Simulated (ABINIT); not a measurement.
# H4C (I-43m): a self-consistent loop beyond G0W0, cycle by cycle

Aim: iterate the self-energy on H4C (I-43m) and follow the gap from cycle to cycle.

Program: ABINIT 10.8.3. Level of theory: LDA and many-body steps on it, plane waves. Results are calculated unless marked as measured.

## Step 1: The structure

It takes space group I-43m (No. 217, cubic). The conventional cell has a = 4.958 Å, b = 4.958 Å, c = 4.958 Å, α = 90.00°, β = 90.00°, γ = 90.00°. Nearest to H lie 1 C at 1.09 Å. Nearest to C lie 4 H at 1.09 Å. Farther neighbours are not listed.

The cell and positions are those that the Materials Project relaxed with its own functionals (PBE, PBE+U or r2SCAN), kept fixed.

## Step 2: Empty states on the mesh, 4×4×4 mesh, 48 bands

This step: ABINIT 10.8.3; DFT, LDA, plane waves, norm-conserving pseudopotentials.

The sums over transitions need many empty states on a uniform mesh; this step solves for them.

File run.abi:

```
acell 3*1.0 Angstrom
rprim 
  -2.478924680900 2.478924680900 2.478924680900
  2.478924680900 -2.478924680900 2.478924680900
  2.478924680900 2.478924680900 -2.478924680900
ntypat 2
znucl 1 6
natom 5
typat 1 1 1 1 2
xred 
  0.000000000000 0.000000000000 0.746312870000
  0.746312870000 0.000000000000 0.000000000000
  0.000000000000 0.746312870000 0.000000000000
  0.253687130000 0.253687130000 0.253687130000
  0.000000000000 0.000000000000 0.000000000000
pp_dirpath "pseudos"
pseudos "H.upf, C.upf"
ecut 37
ngkpt 4 4 4
nshiftk 1
shiftk 0 0 0
kptopt 1
chksymbreak 0
iscf -2
irdden 1
istwfk *1
nband 48
nbdbuf 4
tolwfr 1e-09
nstep 60
prtvol 0
indata_prefix "in"
outdata_prefix "out"
tmpdata_prefix "tmp"
```

Started as:

```console
OMP_NUM_THREADS=1 mpirun -n 4 abinit run.abi > log
```

Numbers of over 12 decimals in the logs are rounded to 6 here.

Output:

```text
.Version 10.8.3 of ABINIT. v10.8.2 released Aug 2026.

 Symmetries : space group I-4 3 m (#217); Bravais cI (body-center cubic)
[... echo of the input left out ...]
== DATASET  1 ==================================================================
-   mpi_nproc: 4, omp_nthreads: 1 (-1 if OMP is not activated)

--- !DatasetInfo
iteration_state: {dtset: 1, }
dimensions: {natom: 5, nkpt: 8, mband: 48, nsppol: 1, nspinor: 1, nspden: 1, mpw: 4434, }
cutoff_energies: {ecut:  37.0, pawecutdg:  -1.0, }
[...]
1.16338    1.17351    1.17351    1.22093    1.22093    1.22093    1.22685    1.22685
   1.22819    1.22819    1.22819    1.44285    1.44285    1.44285    1.56029    1.56030
 prteigrs : prtvol=0 or 1, do not print more k-points.

== END DATASET(S) ==============================================================
================================================================================

 -outvars: echo values of variables after computation  --------
            nband          48
             nkpt           8
          spgroup         217
 [... the other variables as echoed above ...]

 Calculation completed.
```

Elapsed: 14 s, on 4 MPI ranks of Arm Neoverse N1, shared host; peak memory 0.29 GiB; 55 s of CPU time.

This step gave:

| Item | Value |
| --- | --- |
| gap | 7.292 eV |
| k of the valence top | 0, 0, 0 |
| k of the conduction bottom | 0, 0, 0 |
| least direct gap | 7.292 eV |
| k points computed | 8 |
| lowest point of the top converged band, above the valence top | 44.33 eV |

On this mesh the gap is 7.292 eV.

The density comes from a self-consistent run that is not shown.

## Step 3: Screening, 4×4×4 mesh, 44 bands, screening to 106.1 eV

The RPA dielectric matrix is built and inverted for each q.

This step: RPA screening on LDA, plane waves, norm-conserving pseudopotentials.

Edit run.abi of step 2 so:

```diff
@@ -23,10 +23,11 @@
 chksymbreak 0
-iscf -2
-irdden 1
 istwfk *1
-nband 48
-nbdbuf 4
-tolwfr 1e-09
-nstep 60
-prtvol 0
+occopt 1
+irdwfk 1
+optdriver 3
+nband 44
+ecuteps 3.9
+inclvkb 2
+awtr 1
+symchi 1
 indata_prefix "in"
```

Output:

```text
.Version 10.8.3 of ABINIT. v10.8.2 released Aug 2026.

 Symmetries : space group I-4 3 m (#217); Bravais cI (body-center cubic)
[... echo of the input left out ...]
== DATASET  1 ==================================================================
-   mpi_nproc: 4, omp_nthreads: 1 (-1 if OMP is not activated)

--- !DatasetInfo
iteration_state: {dtset: 1, }
dimensions: {natom: 5, nkpt: 8, mband: 44, nsppol: 1, nspinor: 1, nspden: 1, mpw: 4434, }
cutoff_energies: {ecut:  37.0, pawecutdg:  -1.0, }
electrons: {nelect:   8.00000000E+00, charge:   0.00000000E+00, occopt:   1.00000000E+00, tsmear:   1.00000000E-02, }

 SCREENING: Calculation of the susceptibility and dielectric matrices

 Based on a program developped by R.W. Godby, V. Olevano, G. Onida, and L. Reining.
 Incorporated in ABINIT by V. Olevano, G.-M. Rignanese, and M. Torrent.
.Using double precision arithmetic ; gwpc =  8

[... cell and pseudopotentials left out ...]
--------------------------------------------------------------------------------

 ==== K-mesh for the wavefunctions ====
 Number of points in the irreducible wedge :     8
[... list of points left out ...]
 Together with 24 symmetry operations and time-reversal symmetry
 yields    64 points in the full Brillouin Zone.

 ==== Q-mesh for the screening function ====
 Number of points in the irreducible wedge :     8
[... list of points left out ...]
 Together with 24 symmetry operations and time-reversal symmetry
 yields    64 points in the full Brillouin Zone.

 setmesh: FFT mesh size selected  =    24x   24x   24
          total number of points  =        13824

 vcoul_init : cutoff-mode = AUXILIARY_FUNCTION
 q-points for optical limit:   1
     1)      0.000010    0.000020    0.000030

- screening: taking advantage of time-reversal symmetry
- Maximum band index for partially occupied states nbvw = 4
- Remaining bands to be divided among processors   nbcw = 40
- Number of bands treated by each node ~10

 Number of electrons calculated from density =    8.0000; Expected =    8.0000
 average of density, n =  0.019456
 r_s =    2.3065
 omega_plasma =   13.4548 [eV]

 calculating chi0 at frequencies [eV] :
  1    0.000000E+00    0.000000E+00
  2    0.000000E+00    1.345480E+01

--------------------------------------------------------------------------------
  q-point number  1        q = ( 0.000000, 0.000000, 0.000000) [r.l.u.]
--------------------------------------------------------------------------------
[... chi0 elements left out ...]
 For q-point:  0.000010 0.000020 0.000030
  dielectric constant =   1.6092
  dielectric constant without local fields =   1.8138

  Average fulfillment of the sum rule on Im[epsilon] for q-point    1 :     63.82  [%]
[... wings left out ...]
  q-point number  2        q = ( 0.250000, 0.000000, 0.000000) [r.l.u.]
--------------------------------------------------------------------------------
[... chi0 elements left out ...]
  Average fulfillment of the sum rule on Im[epsilon] for q-point    2 :     80.89  [%]

 [... 6 further q-points ...]
```

Elapsed: 7.3 s, on 4 MPI ranks; peak memory 0.46 GiB; 29 s of CPU time.

This step gave:

```
ε∞ with local fields, on this mesh, along the program's q direction : 1.609
the same without local fields                                       : 1.814
plasma frequency                                                    : 13.45 eV
plane waves in the screening matrix                                 : 141
```

Local fields lower ε∞ by 11 %.

## Step 4: G0W0

The self-energy is evaluated for the states that the input lists, and the levels follow from it, in one-shot runs by the linearised quasiparticle equation.

This step: G0W0 on LDA, plane waves, norm-conserving pseudopotentials.

Edit run.abi of step 3 so:

```diff
@@ -26,8 +26,15 @@
 irdwfk 1
-optdriver 3
+optdriver 4
 nband 44
+gwcalctyp 0
+ecutsigx 37
+symsigma 1
+nkptgw 1
+kptgw 
+  0.0000000000 0.0000000000 0.0000000000
+bdgw 
+  2 8
 ecuteps 3.9
-inclvkb 2
-awtr 1
-symchi 1
+irdscr 1
+ppmodel 1
 indata_prefix "in"
```

Output:

```text
.Version 10.8.3 of ABINIT. v10.8.2 released Aug 2026.

 Symmetries : space group I-4 3 m (#217); Bravais cI (body-center cubic)
[... echo of the input left out ...]
== DATASET  1 ==================================================================
-   mpi_nproc: 4, omp_nthreads: 1 (-1 if OMP is not activated)

--- !DatasetInfo
iteration_state: {dtset: 1, }
dimensions: {natom: 5, nkpt: 8, mband: 44, nsppol: 1, nspinor: 1, nspden: 1, mpw: 4434, }
cutoff_energies: {ecut:  37.0, pawecutdg:  -1.0, }
electrons: {nelect:   8.00000000E+00, charge:   0.00000000E+00, occopt:   1.00000000E+00, tsmear:   1.00000000E-02, }

 SIGMA: Calculation of the GW corrections

 Based on a program developped by R.W. Godby, V. Olevano, G. Onida, and L. Reining.
 Incorporated in ABINIT by V. Olevano, G.-M. Rignanese, and M. Torrent.
.Using double precision arithmetic ; gwpc =  8

[... cell and pseudopotentials left out ...]
--------------------------------------------------------------------------------

 ==== K-mesh for the wavefunctions ====
 Number of points in the irreducible wedge :     8
[... list of points left out ...]
 Together with 24 symmetry operations and time-reversal symmetry
 yields    64 points in the full Brillouin Zone.

 ==== Q-mesh for screening function ====
 Number of points in the irreducible wedge :     8
[... list of points left out ...]
 Together with 24 symmetry operations and time-reversal symmetry
 yields    64 points in the full Brillouin Zone.

 vcoul_init : cutoff-mode = AUXILIARY_FUNCTION
 q-points for optical limit:   1
     1)      0.000010    0.000020    0.000030
 setmesh: FFT mesh size selected  =    40x   40x   40
          total number of points  =        64000

 Number of electrons calculated from density =    8.0000; Expected =    8.0000
 average of density, n =  0.019456
 r_s =    2.3065
 omega_plasma =   13.4548 [eV]

 === KS Band Gaps ===
  >>>> For spin  1
   Minimum direct gap =   7.2921 [eV], located at k-point      :   0.0000  0.0000  0.0000
   Fundamental gap    =   7.2921 [eV], Top of valence bands at :   0.0000  0.0000  0.0000
                                       Bottom of conduction at :   0.0000  0.0000  0.0000
 SIGMA fundamental parameters:
 PLASMON POLE MODEL  1
 number of plane-waves for SigmaX                 4417
 number of plane-waves for SigmaC and W            141
 number of plane-waves for wavefunctions          4417
 number of bands                                    44
 number of independent spin polarizations            1
 number of spinorial components                      1
 number of k-points in IBZ                           8
 number of q-points in IBZ                           8
 number of symmetry operations                      24
 number of k-points in BZ                           64
 number of q-points in BZ                           64
 number of frequencies for dSigma/dE                 9
 frequency step for dSigma/dE [eV]                0.25
 number of omega for Sigma on real axis              0
 max omega for Sigma on real axis  [eV]           0.00
 zcut for avoiding poles [eV]                     0.10

 EPSILON^-1 parameters (SCR file):
 dimension of the eps^-1 matrix on file            141
 dimension of the eps^-1 matrix used               141
 number of plane-waves for wavefunctions          4417
 number of bands                                    44
 number of q-points in IBZ                           8
 number of frequencies                               2
 number of real frequencies                          1
 number of imag frequencies                          1

 matrix elements of self-energy operator (all in [eV])

 Perturbative Calculation

--- !SelfEnergy_ee
iteration_state: {dtset: 1, }
kpoint     : [   0.000,    0.000,    0.000, ]
spin       : 1
KS_gap     :    7.292
QP_gap     :   11.646
Delta_QP_KS:    4.354
data: !SigmaeeData |
     Band     E0 <VxcDFT>   SigX SigC(E0)      Z dSigC/dE  Sig(E)    E-E0       E
        2  -6.945 -14.081 -19.228   2.059   0.843  -0.186 -16.684  -2.603  -9.548
        3  -6.945 -14.081 -19.228   2.059   0.843  -0.186 -16.684  -2.603  -9.548
        4  -6.945 -14.081 -19.228   2.059   0.843  -0.186 -16.684  -2.603  -9.548
        5   0.347  -6.506  -2.657  -1.900   0.898  -0.113  -4.755   1.751   2.098
        6   5.306  -8.475  -3.483  -2.116   0.888  -0.126  -5.920   2.554   7.860
        7   5.306  -8.475  -3.483  -2.116   0.888  -0.126  -5.920   2.554   7.860
        8   5.306  -8.475  -3.483  -2.116   0.888  -0.126  -5.920   2.554   7.860

== END DATASET(S) ==============================================================
================================================================================

 -outvars: echo values of variables after computation  --------
           etotal      0.0000000000E+00
            nband          44
             nkpt           8
          spgroup         217
 [... the other variables as echoed above ...]

 Calculation completed.
```

Run time: 4.1 s. Hardware: 4 MPI ranks; peak memory 0.48 GiB; 16 s of CPU time.

Numbers from this step:

```
G0W0 gap on the points computed              : 11.65 eV
starting gap on the mesh                     : 7.292 eV
k of the valence top                         : 0, 0, 0
k of the conduction bottom                   : 0, 0, 0
Z at the valence top                         : 0.843
Z at the conduction bottom                   : 0.898
least direct G0W0 gap on the computed points : 11.65 eV
```

The gap on the mesh goes from 7.29 eV to 11.65 eV, a correction of +4.35 eV.

## Step 5: evGW0, cycle 1

This step: evGW0 on LDA, plane waves, norm-conserving pseudopotentials.

Edit run.abi of step 4 so:

```diff
@@ -28,10 +28,24 @@
 nband 44
-gwcalctyp 0
+gwcalctyp 10
 ecutsigx 37
 symsigma 1
-nkptgw 1
+nkptgw 8
 kptgw 
   0.0000000000 0.0000000000 0.0000000000
+  0.2500000000 0.0000000000 0.0000000000
+  0.5000000000 0.0000000000 0.0000000000
+  0.2500000000 0.2500000000 0.0000000000
+  0.2500000000 0.2500000000 0.2500000000
+  -0.2500000000 0.2500000000 0.2500000000
+  0.5000000000 0.5000000000 0.2500000000
+  0.5000000000 0.5000000000 0.5000000000
 bdgw 
-  2 8
+  1 13
+  1 13
+  1 13
+  1 13
+  1 13
+  1 13
+  1 13
+  1 13
 ecuteps 3.9
```

Output:

```text
.Version 10.8.3 of ABINIT. v10.8.2 released Aug 2026.

 Symmetries : space group I-4 3 m (#217); Bravais cI (body-center cubic)
[... echo of the input left out ...]
== DATASET  1 ==================================================================
-   mpi_nproc: 4, omp_nthreads: 1 (-1 if OMP is not activated)

--- !DatasetInfo
iteration_state: {dtset: 1, }
dimensions: {natom: 5, nkpt: 8, mband: 44, nsppol: 1, nspinor: 1, nspden: 1, mpw: 4434, }
cutoff_energies: {ecut:  37.0, pawecutdg:  -1.0, }
electrons: {nelect:   8.00000000E+00, charge:   0.00000000E+00, occopt:   1.00000000E+00, tsmear:   1.00000000E-02, }

 SIGMA: Calculation of the GW corrections

 Based on a program developped by R.W. Godby, V. Olevano, G. Onida, and L. Reining.
 Incorporated in ABINIT by V. Olevano, G.-M. Rignanese, and M. Torrent.
.Using double precision arithmetic ; gwpc =  8

[... cell and pseudopotentials left out ...]
--------------------------------------------------------------------------------

 ==== K-mesh for the wavefunctions ====
 Number of points in the irreducible wedge :     8
[... list of points left out ...]
 Together with 24 symmetry operations and time-reversal symmetry
 yields    64 points in the full Brillouin Zone.

 ==== Q-mesh for screening function ====
 Number of points in the irreducible wedge :     8
[... list of points left out ...]
 Together with 24 symmetry operations and time-reversal symmetry
 yields    64 points in the full Brillouin Zone.

 vcoul_init : cutoff-mode = AUXILIARY_FUNCTION
 q-points for optical limit:   1
     1)      0.000010    0.000020    0.000030
 setmesh: FFT mesh size selected  =    40x   40x   40
          total number of points  =        64000

 Number of electrons calculated from density =    8.0000; Expected =    8.0000
[...]
QP_gap     :   15.106
Delta_QP_KS:    4.516
data: !SigmaeeData |
     Band     E_DFT   <VxcDFT>   E(N-1)  <Hhartree>   SigX  SigC[E(N-1)]    Z     dSigC/dE  Sig[E(N)]  DeltaE  E(N)_pert E(N)_diago
[...]
--- !SelfEnergy_ee
iteration_state: {dtset: 1, }
kpoint     : [   0.500,    0.500,    0.500, ]
spin       : 1
KS_gap     :   10.995
QP_gap     :   15.320
Delta_QP_KS:    4.325
data: !SigmaeeData |
     Band     E_DFT   <VxcDFT>   E(N-1)  <Hhartree>   SigX  SigC[E(N-1)]    Z     dSigC/dE  Sig[E(N)]  DeltaE  E(N)_pert E(N)_diago
[...]
12     9.455    -9.397     9.455    18.852    -3.880    -2.276     0.880    -0.136    -6.544     2.853    12.308    12.696
       13     9.455    -9.397     9.455    18.852    -3.880    -2.276     0.880    -0.136    -6.544     2.853    12.308    12.696

 New Fermi energy :       -1.421302E-01 Ha ,   -3.867559E+00 eV
 New Exchange energy :    -2.915413E+00 Ha ,   -7.933244E+01 eV

 === QP Band Gaps ===
  >>>> For spin  1
   Minimum direct gap =  12.3296 [eV], located at k-point      :   0.0000  0.0000  0.0000
   Fundamental gap    =  12.3296 [eV], Top of valence bands at :   0.0000  0.0000  0.0000
                                       Bottom of conduction at :   0.0000  0.0000  0.0000

 writing QP data on file : out_QPS

 Convergence of QP corrections
 >>>>> For spin  1 <<<<<
.  kptgw no:  1; Maximum DeltaE = (  -2.926  -0.015) for band index:  1
.  kptgw no:  2; Maximum DeltaE = (  -2.937  -0.002) for band index:  1
.  kptgw no:  3; Maximum DeltaE = (   3.176  -0.000) for band index: 11
[...]
.  kptgw no:  7; Maximum DeltaE = (  -2.959  -0.001) for band index:  1
.  kptgw no:  8; Maximum DeltaE = (  -2.959   0.002) for band index:  1

== END DATASET(S) ==============================================================
================================================================================

 -outvars: echo values of variables after computation  --------
           etotal      0.0000000000E+00
            nband          44
             nkpt           8
          spgroup         217
 [... the other variables as echoed above ...]

 Calculation completed.
```

Elapsed: 50 s, on 4 MPI ranks; peak memory 1.1 GiB.

Numbers from this step:

```
quasiparticle gap on the mesh                         : 12.33 eV
gap of the density functional on the mesh             : 7.292 eV
k of the valence top                                  : 0, 0, 0
k of the conduction bottom                            : 0, 0, 0
Z at the valence top                                  : 0.843
Z at the conduction bottom                            : 0.898
least direct quasiparticle gap on the computed points : 12.33 eV
```

Against G0W0 in ABINIT (4×4×4 mesh, 44 bands, screening to 106.1 eV, Godby-Needs plasmon pole), the gap moves by +0.683 eV. This first cycle still uses the starting levels; it takes the full correction, at all points of the mesh, and its linearised value is 11.646 eV.

## Step 6: evGW0, cycle 2

The corrected levels of the last cycle go back in.

Edit run.abi of step 5 so:

```diff
@@ -53,2 +53,3 @@
 ppmodel 1
+irdqps 1
 indata_prefix "in"
```

Output:

```text
.Version 10.8.3 of ABINIT. v10.8.2 released Aug 2026.

 Symmetries : space group I-4 3 m (#217); Bravais cI (body-center cubic)
[... echo of the input left out ...]
== DATASET  1 ==================================================================
-   mpi_nproc: 4, omp_nthreads: 1 (-1 if OMP is not activated)

--- !DatasetInfo
iteration_state: {dtset: 1, }
dimensions: {natom: 5, nkpt: 8, mband: 44, nsppol: 1, nspinor: 1, nspden: 1, mpw: 4434, }
cutoff_energies: {ecut:  37.0, pawecutdg:  -1.0, }
[...]
.  kptgw no:  3; Maximum DeltaE = (  -0.245   0.000) for band index: 11
[...]
.  kptgw no:  7; Maximum DeltaE = (  -0.186  -0.000) for band index: 10
.  kptgw no:  8; Maximum DeltaE = (  -0.188   0.000) for band index: 10

== END DATASET(S) ==============================================================
================================================================================

 -outvars: echo values of variables after computation  --------
           etotal      0.0000000000E+00
            nband          44
             nkpt           8
          spgroup         217
 [... the other variables as echoed above ...]

 Calculation completed.
```

Elapsed: 50 s, on 4 MPI ranks; peak memory 1.1 GiB.

Numbers from this step:

| Quantity | Value |
| --- | --- |
| quasiparticle gap on the mesh | 12.18 eV |
| gap of the density functional on the mesh | 7.292 eV |
| k of the valence top | 0, 0, 0 |
| k of the conduction bottom | 0, 0, 0 |
| least direct quasiparticle gap on the computed points | 12.18 eV |

Against the cycle before, the gap moves by −0.151 eV.

(Continued in part 2 of 3.)

[Paths, hosts, dates, memory and timing lines, banners, echoed tables and standing remarks are left out of the program output.]

[Logs are printed without paths, hosts, clocks, repeated set-up lines and the standing remarks that a program may print on its own settings, such as how far it seeks lower states.]

[Runs of the session that timed out or met a known fault of the program may be left out.]

[Hosts, paths, dates, database ids (printed as entryN), source tags and the programs' standing remarks are cut or masked in the printed files.]

[G0W0 gaps are taken among the corrected bands and points alone; a level outside them can change the order at an edge.]

[Where the unnamed code stands beside ABINIT at settings called matched, ABINIT's density can come from a denser mesh and the files from another edition; pairs whose starting gaps differed by over 0.03 eV were left out, so agreement reads better than it is.]
